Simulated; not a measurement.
# Na3SF (built on the sites of a database entry of Ag3SI), mode at q = (-0.5, -0.5, -0.5) of 69.5i cm⁻¹, pattern of space group no. 167: energy from the parent against largest atomic shift, fitted and tested on a withheld row

System: Na3SF (built on the sites of a database entry of Ag3SI), mode at q = (-0.5, -0.5, -0.5) of 69.5i cm⁻¹, pattern of space group no. 167, 6 Na, 2 S and 2 F in the cell. Cell as run: a = 6.215, b = 6.215, c = 6.216 Å, angles 90.0, 60.0, 60.0°, 10 atoms. From the study “What Na3SF (built on the sites of a database entry of Ag3SI) distorts into”.

Method: DFT PBEsol, scalar-relativistic, plane waves, PAW. Settings shared by all rows: cutoff 420 eV, 6×6×6 k-mesh. Of the 4 patterns followed to their end from this parent, this one ends 0.347 meV/atom above the lowest, Imma. Another end point lies within 1 meV/atom; how such a difference moves with mesh and cutoff was not tested. Each path keeps the symmetry of its pattern, so a lower phase may lie along a pattern not tried. The q mesh stands for a supercell only 8.8 Å across, so branches between the solved wavevectors are rough. The starting cell was built on a prototype and not taken from a measurement, so the phase need not exist.

Results; the value marked ? is withheld:

| largest atomic shift (Å) | energy from the parent (meV/atom) |
| --- | --- |
| 0 | 0.00 |
| 0.04 | -0.19 |
| 0.08 | -0.76 |
| 0.14 | -2.17 |
| 0.22 | ? |
| 0.32 | -6.35 |
| 0.45 | -0.34 |
| 0.6 | 34.71 |

**Question.** Fit the rows given and predict the energy from the parent at largest atomic shift = 0.22 Å.

**Law.** Measured from the parent, where it is zero, the energy is expanded in even powers of the amplitude, as for a mode whose two signs are alike. In symbols, E = c2 u² + c4 u⁴ + c6 u⁶, with energy from the parent in meV/atom.

**Fit.** Least squares on 6 rows gives c2 = -122.113, c4 = 578.93 and c6 = 78.0429.

| largest atomic shift (Å) | computed | fit | computed − fit |
| --- | --- | --- | --- |
| 0.04 | -0.19 | -0.194 | 0.004 |
| 0.08 | -0.76 | -0.758 | -0.002 |
| 0.14 | -2.17 | -2.170 | 0.000 |
| 0.32 | -6.35 | -6.350 | 0.000 |
| 0.45 | -0.34 | -0.340 | 0.000 |
| 0.6 | 34.71 | 34.710 | 0.000 |

The quadratic term is negative, so the parent is unstable along this mode; the fit's minimum lies at u = 0.321 Å, 6.35 meV/atom down.

**Prediction.** At largest atomic shift = 0.22 Å the law predicts -4.545 meV/atom. The computed value is -4.55 meV/atom, within one unit of its last digit of the prediction. The row lies between fitted rows, so this is an interpolation. The miss is of the size of the rounding of the printed values.

Wall times in the study that this comes from, which may hold more runs than are used here (PBEsol, Na3SF, cutoff 420 eV), all on 8 threads of Intel Xeon 6975P-C (Granite Rapids), shared host:

| run | atoms | k-mesh | q-mesh | runs | wall time |
| --- | --- | --- | --- | --- | --- |
| SCF | 5 | 4×4×4 | – | 1 | 0.47 s |
| cell relaxation | 5 | 4×4×4 | – | 1 | 6.5 s |
| cell relaxation | 5 | 6×6×6 | – | 2 | 2.2 to 3.5 s each |
| DFPT phonons and Raman tensors | 5 | 6×6×6 | – | 1 | 77 s |
| DFPT phonons | 5 | 6×6×6 | 2×2×2 | 1 | 62 s |
| SCF | 10 | 6×4×4 | – | 9 | 1.9 to 2.5 s each |
| cell relaxation | 10 | 6×4×4 | – | 1 | 20 s |
| SCF | 10 | 6×6×6 | – | 8 | 1.6 to 1.7 s each |

[Hosts, paths, dates, database ids (printed as entryN), source tags and the programs' standing remarks are cut or masked in the printed files.]
